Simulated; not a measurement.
# In2Te2 monolayer in a perpendicular field

Aim: how the In2Te2 monolayer screens a field along its normal, and what the field does to its bands. A positive field points along +c.

Main program and level: unnamed code; plane-wave DFT, PBE-D3(BJ), built-in PAW.

## (1) The structure

The cell holds 4 atoms: 2 Te and 2 In. Cell: a = 4.415 Å, b = 4.415 Å, c = 41.599 Å, α = 90.0°, β = 90.0°, γ = 120.0°. Vacuum lies along c.

## (2) Relaxation

The starting cell is a guess, so the in-plane lattice and the atoms are relaxed first, with the slab cut off from its images along the normal.

Contents of input.yaml:

```yaml
crystal:
  lattice:
    - [4.4148, 0.0, 0.0]
    - [-2.2074, 3.8233289526, 0.0]
    - [0.0, 0.0, 41.5993335024]
  atoms:
    - { symbol: Te, position: [0.3333333333, 0.6666666667, 0.4363050672] }
    - { symbol: In, position: [0.0, 0.0, 0.4658648377] }
    - { symbol: In, position: [0.0, 0.0, 0.5341351623] }
    - { symbol: Te, position: [0.3333333333, 0.6666666667, 0.5636949328] }
  periodic: [true, true, false]
kpoints:
  mp_grid: { grid: [12, 12, 1] }
hamiltonian:
  xc: pbe
  dispersion: d3bj
scf:
  occupations: { method: fermi_dirac, width: 0.05 }
  convergence: { dr2_threshold: 1.0e-09 }
relax:
  f_tol: 0.004
  max_steps: 90
  cell: {}
output:
  write_potential: true
  write_density: true
  volumetric_format: npy
```

Command:

```sh
dft run input.yaml --threads 2 --pin off --max-ram 3072MiB --backend cpu --events-out ev --progress --plain --runs-dir out
```

Numbers of over 12 decimals in the logs are rounded to 6 here.

The program printed:

```text
Warning: relax.cell: scf.convergence.dr2_threshold = 1e-9 eV is looser than the 1.7088933818e-10 eV advised for a relaxation that steers and ends on the stress (1e-10 eV for each atom of the cell: 4, times the square of relax.cell.stress_2d_tol = 0.05 N/m over 15.3 Å (the atoms' height at the walk's start and 5 Å past either face), 3.268e-2 GPa, over a crystal's default 0.05). What an SCF threshold leaves in a stress goes as its square root, and in the free energy as the threshold itself, and one threshold admits the most on a small cell: [figures from the program's tests cut] Set scf.convergence.dr2_threshold to 1.7088933818e-10 eV or tighter. [rest of the remark cut]
Engine: dft, x86_64-unknown-linux-gnu
Pseudopotentials: kind: paw
Pseudopotential: Te, paw, valence charge 16, recommended cutoff 420 eV (normal), Te.paw
Pseudopotential: In, paw, valence charge 13, recommended cutoff 420 eV (normal), In.paw
Functional definition: PBE
  parameter kappa = 0.804
  parameter beta = 0.066725
  exchange = pbe_x(kappa = kappa, mu = beta*pi^2/3)
  correlation = pbe_c(beta = beta)
Crystal: 4 atoms, lattice volume = 702.165 Å³
Basis set: ecut = 420 eV, 13837 PW (Γ), exchange–correlation on 60×60×576 points (8 copies of the dense FFT grid, shifted against one another)
Bands: 35, of which v1, the nominal top of the filled ones, is band 29 counted from 1 (28 counted from 0)
Symmetry: 12 space group operations
Space group: P-6m2 (ITA 187), of the structure as read, at distance tolerance 8.9e-5 Å
k-points: 19 of 144 (time reversal used)
Non-local potential: Te, projectors of the file, l = 0: 2, l = 1: 2, l = 2: 2, l = 3: 2
Non-local potential: In, projectors of the file, l = 0: 2, l = 1: 2, l = 2: 2, l = 3: 2
PAW form: soft (Blöchl's): semilocal exchange-correlation on the pseudo side does not see the compensation charge
PAW one-centre angular grid: Te, 590 points (default); XC on 64 Gauss nodes
PAW one-centre angular grid: In, 590 points (default); XC on 64 Gauss nodes
Initial density: superposition of atomic densities (neutral atoms: chi_scale 0, normalization atom), corrected by the library's trained network
Initial wavefunctions: pseudopotential atomic-orbital guess
Functional: x = pbe(κ = 0.804, μ = 0.219515), c = pbe(β = 0.066725)
SCF iter   1: F=—  HF=-25157.807766 eV  |F-HF|=—  |Δ(HF+E_count)|=         —  Δρ=9.54e-4  dr2=9.93e-3  ethr=1.77e-3  ⟨swp⟩=13.2  Hψ=4199  notcnv=0
preconditioner: auto → Resta (q_TF=auto, 1.800 Å⁻¹)  ε∞=1.4  [insulator: Δε(μ)=0.876 eV  Ē_g=13.185 eV  σ=0.050 eV  W_gap=1.00  n_scr=76 (ndim 8)  ℏωp=8.6 eV  f_vac=0.773  D(μ)=0.00/eV (n_scr^D=0)  ε∞_Penn≈1.4  vacuum switching on, ρ_ref=1.3e-2 e/Å³]
SCF iter   2: F=—  HF=-25157.806448 eV  |F-HF|=—  |Δ(HF+E_count)|=   1.32e-3  Δρ=3.94e-4  dr2=1.87e-3  ethr=1.71e-5  ⟨swp⟩=4.0  Hψ=1951  notcnv=0  defer=15
SCF iter   3: F=—  HF=-25157.807155 eV  |F-HF|=—  |Δ(HF+E_count)|=   7.07e-4  Δρ=1.87e-4  dr2=9.49e-4  ethr=3.23e-6  ⟨swp⟩=2.7  Hψ=1075  notcnv=0  defer=15
SCF iter   4: F=—  HF=-25157.807283 eV  |F-HF|=—  |Δ(HF+E_count)|=   1.28e-4  Δρ=7.02e-5  dr2=1.10e-4  ethr=1.64e-6  ⟨swp⟩=3.7  Hψ=1314  notcnv=0  defer=15
SCF iter   5: F=—  HF=-25157.807301 eV  |F-HF|=—  |Δ(HF+E_count)|=   1.77e-5  Δρ=2.70e-5  dr2=6.09e-6  ethr=1.90e-7  ⟨swp⟩=2.9  Hψ=1183  notcnv=0  defer=15
SCF iter   6: F=—  HF=-25157.807326 eV  |F-HF|=—  |Δ(HF+E_count)|=   2.52e-5  Δρ=7.17e-6  dr2=3.85e-7  ethr=1.05e-8  ⟨swp⟩=2.5  Hψ=1258  notcnv=0  defer=15
SCF iter   7: F=—  HF=-25157.807444 eV  |F-HF|=—  |Δ(HF+E_count)|=   1.18e-4  Δρ=1.66e-6  dr2=3.12e-8  ethr=6.64e-10  ⟨swp⟩=3.8  Hψ=1574  notcnv=0  defer=15
SCF iter   8: F=-25157.807444 eV  HF=-25157.807444 eV  |F-HF|=2.65e-9  |Δ(HF+E_count)|=   2.91e-8  Δρ=3.04e-7  dr2=7.00e-10  ethr=1.72e-12  ⟨swp⟩=10.5  Hψ=5738  notcnv=0
SCF 1 converged in 8 iterations: F = -25157.807444 eV  dr2 = 7.00e-10
  greatest PAW one-centre occupation: 0.998 electrons in one spin orbital (limit 2), on the Te atom at site 0 (counted from 0), in its partial waves of l = 2
relax step   1: F+E_penalty+E_count = -25157.80744424 eV  Δ(F+E_penalty+E_count) = +0.000e0 eV  max|allowed force component| = 7.631e-1 eV/Å  Δτ_max = 0.0000 Å  P = +0.374 N/m  Ω = 702.165 Å³  fix = [c, alpha, beta]  reactions: c +0.000 N/m  (8 SCF iters, accepted)
Crystal: 4 atoms, lattice volume = 690.110 Å³
Basis set: ecut = 420 eV, 13609 PW (Γ), exchange–correlation on 60×60×576 points (8 copies of the dense FFT grid, shifted against one another)
Initial density: handed on by an earlier stage of this run
Initial wavefunctions: those handed on with the density
iter 1 solved again at ethr=1.82e-4 eV; its pass at ethr=3.10e-3 eV (dr2=1.06e-1 eV) is discarded
SCF iter   1: F=—  HF=-25157.822141 eV  |F-HF|=—  |Δ(HF+E_count)|=         —  Δρ=2.96e-3  dr2=1.07e-1  ethr=1.82e-4  ⟨swp⟩=2.3  Hψ=4826  notcnv=0
preconditioner: auto → Resta (q_TF=auto, 1.806 Å⁻¹)  ε∞=1.5  [insulator: Δε(μ)=1.603 eV  Ē_g=12.940 eV  σ=0.050 eV  W_gap=1.00  n_scr=76 (ndim 8)  ℏωp=8.7 eV  f_vac=0.764  D(μ)=0.00/eV (n_scr^D=0)  ε∞_Penn≈1.5  vacuum switching on, ρ_ref=1.2e-2 e/Å³]
SCF iter   2: F=—  HF=-25157.803958 eV  |F-HF|=—  |Δ(HF+E_count)|=   1.82e-2  Δρ=1.67e-3  dr2=5.67e-2  ethr=1.82e-4  ⟨swp⟩=4.1  Hψ=1267  notcnv=0
SCF iter   3: F=—  HF=-25157.797069 eV  |F-HF|=—  |Δ(HF+E_count)|=   6.89e-3  Δρ=9.62e-4  dr2=1.82e-2  ethr=9.78e-5  ⟨swp⟩=4.6  Hψ=1515  notcnv=0  defer=11
SCF iter   4: F=—  HF=-25157.794759 eV  |F-HF|=—  |Δ(HF+E_count)|=   2.31e-3  Δρ=4.57e-4  dr2=3.33e-3  ethr=3.13e-5  ⟨swp⟩=1.7  Hψ=797  notcnv=0  defer=12
SCF iter   5: F=—  HF=-25157.794396 eV  |F-HF|=—  |Δ(HF+E_count)|=   3.63e-4  Δρ=1.07e-4  dr2=9.02e-5  ethr=5.74e-6  ⟨swp⟩=2.3  Hψ=910  notcnv=0  defer=12
SCF iter   6: F=—  HF=-25157.794431 eV  |F-HF|=—  |Δ(HF+E_count)|=   3.48e-5  Δρ=2.45e-5  dr2=5.42e-6  ethr=1.55e-7  ⟨swp⟩=3.2  Hψ=1354  notcnv=0  defer=12
SCF iter   7: F=—  HF=-25157.794548 eV  |F-HF|=—  |Δ(HF+E_count)|=   1.18e-4  Δρ=7.42e-6  dr2=4.22e-7  ethr=9.34e-9  ⟨swp⟩=2.8  Hψ=1136  notcnv=0  defer=11
SCF iter   8: F=—  HF=-25157.794548 eV  |F-HF|=—  |Δ(HF+E_count)|=   1.07e-7  Δρ=1.75e-6  dr2=3.14e-8  ethr=7.28e-10  ⟨swp⟩=3.2  Hψ=1363  notcnv=0  defer=11
SCF iter   9: F=—  HF=-25157.794548 eV  |F-HF|=—  |Δ(HF+E_count)|=   3.58e-9  Δρ=7.05e-7  dr2=8.82e-9  ethr=5.42e-11  ⟨swp⟩=2.9  Hψ=1266  notcnv=0  defer=11
SCF iter  10: F=-25157.794548 eV  HF=-25157.794548 eV  |F-HF|=2.04e-10  |Δ(HF+E_count)|=  9.39e-10  Δρ=2.04e-7  dr2=4.13e-10  ethr=1.72e-12  ⟨swp⟩=8.8  Hψ=4957  notcnv=0
SCF 2 converged in 10 iterations: F = -25157.794548 eV  dr2 = 4.13e-10
[...]
SCF iter   4: F=—  HF=-25157.894883 eV  |F-HF|=—  |Δ(HF+E_count)|=   5.97e-4  Δρ=2.48e-4  dr2=8.25e-4  ethr=6.91e-6  ⟨swp⟩=1.8  Hψ=762  notcnv=0
SCF iter   5: F=—  HF=-25157.894773 eV  |F-HF|=—  |Δ(HF+E_count)|=   1.10e-4  Δρ=5.10e-5  dr2=1.54e-5  ethr=1.42e-6  ⟨swp⟩=2.5  Hψ=1073  notcnv=0
SCF iter   6: F=—  HF=-25157.894749 eV  |F-HF|=—  |Δ(HF+E_count)|=   2.41e-5  Δρ=1.27e-5  dr2=8.26e-7  ethr=2.66e-8  ⟨swp⟩=3.2  Hψ=1417  notcnv=0
SCF iter   7: F=—  HF=-25157.894870 eV  |F-HF|=—  |Δ(HF+E_count)|=   1.21e-4  Δρ=7.66e-6  dr2=3.26e-7  ethr=1.42e-9  ⟨swp⟩=2.8  Hψ=1311  notcnv=0
SCF iter   8: F=—  HF=-25157.894870 eV  |F-HF|=—  |Δ(HF+E_count)|=   1.33e-7  Δρ=1.29e-6  dr2=7.07e-9  ethr=5.62e-10  ⟨swp⟩=2.5  Hψ=1232  notcnv=0
SCF iter   9: F=—  HF=-25157.894870 eV  |F-HF|=—  |Δ(HF+E_count)|=   2.35e-9  Δρ=4.66e-7  dr2=1.27e-9  ethr=1.72e-12  ⟨swp⟩=12.3  Hψ=5138  notcnv=0
SCF iter  10: F=-25157.894870 eV  HF=-25157.894870 eV  |F-HF|=6.55e-11  |Δ(HF+E_count)|=  4.18e-10  Δρ=9.35e-8  dr2=5.01e-11  ethr=1.72e-12  ⟨swp⟩=8.9  Hψ=3905  notcnv=0
SCF 3 converged in 10 iterations: F = -25157.894870 eV  dr2 = 5.01e-11
relax step   3: F+E_penalty+E_count = -25157.89486998 eV  Δ(F+E_penalty+E_count) = -8.743e-2 eV  max|allowed force component| = 7.965e-2 eV/Å  Δτ_max = 0.0968 Å  P = -0.723 N/m  Ω = 693.703 Å³  energy of the carried Pulay correction = +3.302e-4 eV  fix = [c, alpha, beta]  reactions: c -0.000 N/m  (10 SCF iters, accepted)
[...]
relax step   4: F+E_penalty+E_count = -25157.90914933 eV  Δ(F+E_penalty+E_count) = -1.428e-2 eV  max|allowed force component| = 5.667e-2 eV/Å  Δτ_max = 0.0478 Å  P = -0.562 N/m  Ω = 680.748 Å³  energy of the carried Pulay correction = +8.489e-4 eV  fix = [c, alpha, beta]  reactions: c -0.000 N/m  (9 SCF iters, accepted)
[...]
relax step   5: F+E_penalty+E_count = -25157.91332559 eV  Δ(F+E_penalty+E_count) = -4.176e-3 eV  max|allowed force component| = 3.699e-2 eV/Å  Δτ_max = 0.0102 Å  P = -0.164 N/m  Ω = 671.838 Å³  energy of the carried Pulay correction = +1.215e-3 eV  fix = [c, alpha, beta]  reactions: c -0.000 N/m  (8 SCF iters, accepted)
[...]
relax step   6: F+E_penalty+E_count = -25157.91375649 eV  Δ(F+E_penalty+E_count) = -4.309e-4 eV  max|allowed force component| = 5.855e-4 eV/Å  Δτ_max = 0.0043 Å  P = -0.010 N/m  Ω = 670.171 Å³  energy of the carried Pulay correction = +1.285e-3 eV  fix = [c, alpha, beta]  reactions: c -0.000 N/m  (6 SCF iters, accepted)
Initial wavefunctions: pseudopotential atomic-orbital guess (no wavefunctions were taken with the density)
iter 1 solved again at ethr=7.00e-7 eV; its pass at ethr=3.10e-3 eV (dr2=4.06e-4 eV) is discarded
SCF iter   1: F=—  HF=-25157.912579 eV  |F-HF|=—  |Δ(HF+E_count)|=         —  Δρ=3.00e-5  dr2=1.04e-6  ethr=7.00e-7  ⟨swp⟩=6.0  Hψ=6950  notcnv=0
preconditioner: auto → Resta (q_TF=auto, 1.815 Å⁻¹)  ε∞=1.5  [insulator: Δε(μ)=1.620 eV  Ē_g=13.129 eV  σ=0.050 eV  W_gap=1.00  n_scr=78 (ndim 8)  ℏωp=8.8 eV  f_vac=0.767  D(μ)=0.00/eV (n_scr^D=0)  ε∞_Penn≈1.5  vacuum switching on, ρ_ref=1.3e-2 e/Å³]
SCF iter   2: F=—  HF=-25157.912518 eV  |F-HF|=—  |Δ(HF+E_count)|=   6.09e-5  Δρ=1.38e-5  dr2=2.14e-7  ethr=1.80e-9  ⟨swp⟩=3.9  Hψ=1679  notcnv=0
SCF iter   3: F=—  HF=-25157.912519 eV  |F-HF|=—  |Δ(HF+E_count)|=   3.31e-7  Δρ=2.90e-6  dr2=9.64e-9  ethr=3.69e-10  ⟨swp⟩=3.0  Hψ=1334  notcnv=0
SCF iter   4: F=—  HF=-25157.912519 eV  |F-HF|=—  |Δ(HF+E_count)|=   1.89e-8  Δρ=3.77e-7  dr2=2.73e-9  ethr=1.72e-12  ⟨swp⟩=17.8  Hψ=5799  notcnv=0
SCF iter   5: F=—  HF=-25157.912519 eV  |F-HF|=—  |Δ(HF+E_count)|=  1.09e-11  Δρ=2.28e-7  dr2=1.30e-9  ethr=1.72e-12  ⟨swp⟩=9.7  Hψ=3829  notcnv=0
SCF iter   6: F=-25157.912519 eV  HF=-25157.912519 eV  |F-HF|=9.46e-11  |Δ(HF+E_count)|=  2.22e-10  Δρ=9.63e-8  dr2=1.35e-10  ethr=1.72e-12  ⟨swp⟩=8.4  Hψ=3391  notcnv=0
SCF 7 converged in 6 iterations: F = -25157.912519 eV  dr2 = 1.35e-10
relax step   7: F+E_penalty+E_count = -25157.91251856 eV  Δ(F+E_penalty+E_count) = +1.238e-3 eV  max|allowed force component| = 4.920e-4 eV/Å  Δτ_max = 0.0000 Å  P = -0.013 N/m  Ω = 670.171 Å³  fix = [c, alpha, beta]  reactions: c -0.000 N/m  stress off target by 1.31e-2 N/m on what of the cell is left free  SCF on the basis re-selected at this cell (its energy is not comparable with the rows above)  (6 SCF iters)
basis re-selected at this cell: Δ(F+E_penalty+E_count) = +1.238e-3 eV, ΔP = -0.003 N/m vs the last step (what re-selecting the basis moved, of the pressure what is left beyond the Pulay correction that the steps carried, after the strain that the cell walked since its last selection, with what the two solves' SCF thresholds leave and, on support functions, any second-order correction that the steps lacked; it is no m [...]
WARN: The output density's exchange-correlation potential varies sharply where the density is thin. Do not read a vacuum level from v_tot or v_xc, or from such a field of the output density. On a cell that repeats whose density bears no net charge and no dipole along the vacuum's axis use v_es (v_loc + v_h of the components); under efield.dipole_correction with no amplitude use v_es + v_field, which holds any externa [...]
SCF converged after 6 iterations
Free energy (F): -25157.912519 eV
Harris-Foulkes:  -25157.912519 eV  (|F-HF|=9.46e-11)
Internal energy: -25157.912519 eV  (E = F + TS)
E sigma→0 (E₀):  -25157.912519 eV
Entropy (-TS):   -0.000000 eV (-0.000 meV/atom)
Fermi energy:    -4.602742 eV
--- Per-component energies (eV) ---
  E_band       = -1385.431708
  E_kinetic    = 845.325165
  E_local      = -151379.740031  (includes V_loc(G=0)·N_el)
  E_nonlocal   = 113.619759
  E_hartree    = 75403.675587
  E_xc         = -678.226546
  E_vxc        = -405.416540  (∫ρ·V_xc dr)
  E_paw        = -17634.364324  (= ΣΔE_a)
  E_vpaw       = -1366.572890  (= ΣTr[D̂ρ^β])
  E_aug_tail   = -0.000312  (compensation charges beyond the density's cutoff)
  E_ewald      = 68172.757603
  E_disp       = -0.959418  (pairwise vdW)
  E_smearing   = -0.000000  (= −TS)
  E_closure    = -0.000000  (closes the sum)
  Σ components = -25157.912519   (vs F -25157.912519, Δ=0.00e0)
--- Forces (eV/Å), atoms counted from 1 ---
  atom   1  Te     0.00000000     0.00000000     0.00007963
  atom   2  In     0.00000000    -0.00000000    -0.00049205
  atom   3  In     0.00000000    -0.00000000     0.00049205
  atom   4  Te    -0.00000000     0.00000000    -0.00007963
  max |Σ_I F_I| component: 2.54e-17 eV/Å
--- 2D stress c σ (N/m, compression-positive) ---
       -0.013122       0.000000       0.000000
        0.000000      -0.013122       0.000000
        0.000000       0.000000       0.000000
  P = ½ c Tr σ = -0.0131 N/m
--- Band table (eV; the first three rows and the last of 19) ---
  k-point 0: bands = [... 25 lower, -5.7202, -5.6091, -5.6091, -5.5102, -3.8417, -2.9755, -1.5230, -1.5230, ... 2 higher]
  k-point 1: bands = [... 25 lower, -6.0500, -5.8189, -5.6951, -5.4626, -3.4692, -2.6107, -1.7664, -1.4229, ... 2 higher]
  k-point 2: bands = [... 25 lower, -6.7150, -6.0620, -5.9103, -5.4810, -3.0554, -2.6388, -1.5201, -1.2129, ... 2 higher]
  k-point 18: bands = [... 25 lower, -8.0128, -7.0584, -6.7578, -6.5522, -3.1474, -3.0371, -1.5481, -0.9944, ... 2 higher]
  the weakly bound empty levels are not read free of the cell's end (no_gap_told)
--- Relaxed structure (6 steps of the walk, 5 accepted, 1 SCFs on fresh bases) ---
  F+E_penalty+E_count = -25157.91251856 eV   max|allowed force component| = 4.920e-4 eV/Å   (the final SCF, on the basis selected at the relaxed cell)
  cell:  # Å, volume = 670.1710 Å³
    - [4.313048, 0, 0.0]
    - [-2.156524, 3.735209, 0.0]
    - [0.0, 0.0, 41.5993335024]
  atoms:
    - { symbol: Te, position: [0.333333, 0.666667, 0.432686] }
    - { symbol: In, position: [0.0, -2.7755575615628914e-17, 0.466479] }
    - { symbol: In, position: [0.0, -2.7755575615628914e-17, 0.533521] }
    - { symbol: Te, position: [0.333333, 0.666667, 0.567314] }
```

Run time: 4.4 min. Hardware: 2 threads of Intel Xeon at 2.70GHz, shared host; peak memory 0.98 GiB; 8.6 min of CPU time.

Relaxation path:

```
step  energy less that of the first step (eV)  largest force component (eV/Å)  volume (Å³)
   1                                   0.0000                          0.7631       702.16
   2                                   0.0129                          1.1835       690.11
   3                                  -0.0874                          0.0796       693.70
   4                                  -0.1017                          0.0567       680.75
   5                                  -0.1059                          0.0370       671.84
   6                                  -0.1063                          0.0006       670.17
  7*                                  -0.1051                          0.0005       670.17
```

Relaxation steps marked * repeat the geometry before them on a plane-wave basis chosen anew for their cell, so energy and pressure can jump there. Relaxation step 2 was tried and not accepted.

Forces are held to the 12 operations that the run works with; a distortion that breaks them can't arise in this run.

```
cell as run  before  after  change
      a (Å)   4.415  4.313  -2.3 %
      b (Å)   4.415  4.313  -2.3 %
```

The atoms that moved most (Å, along periodic axes as changes of fractional coordinates times the final cell, across vacuum about the mean position):

```
atom     dx     dy      dz  length
 Te1  0.000  0.000  -0.151   0.151
 Te4  0.000  0.000   0.151   0.151
 In2  0.000  0.000   0.026   0.026
 In3  0.000  0.000  -0.026   0.026
```

Final coordinates:

```cif
data_structure
_symmetry_space_group_name_H-M 'P 1'
_symmetry_Int_Tables_number 1
_cell_length_a 4.3130
_cell_length_b 4.3130
_cell_length_c 41.5993
_cell_angle_alpha 90.000
_cell_angle_beta 90.000
_cell_angle_gamma 120.000
_cell_volume 670.17
loop_
_atom_site_label
_atom_site_type_symbol
_atom_site_fract_x
_atom_site_fract_y
_atom_site_fract_z
_atom_site_occupancy
Te1 Te 0.33333 0.66667 0.43269 1
In2 In 0.00000 0.00000 0.46648 1
In3 In 0.00000 0.00000 0.53352 1
Te4 Te 0.33333 0.66667 0.56731 1
```

The lattice constant a goes from 4.415 to 4.313 Å.

[end of part 1 of 2]

[Logs are printed without paths, hosts, clocks, repeated set-up lines and the standing remarks that a program may print on its own settings, such as how far it seeks lower states.]

[Hosts, paths, dates, database ids (printed as entryN), source tags and the programs' standing remarks are cut or masked in the printed files.]

[Maps of the electrostatic potential energy from the program leave out the sawtooth potential of an applied field or a dipole correction, so their vacuum need not be flat; planar profiles and work functions include it.]
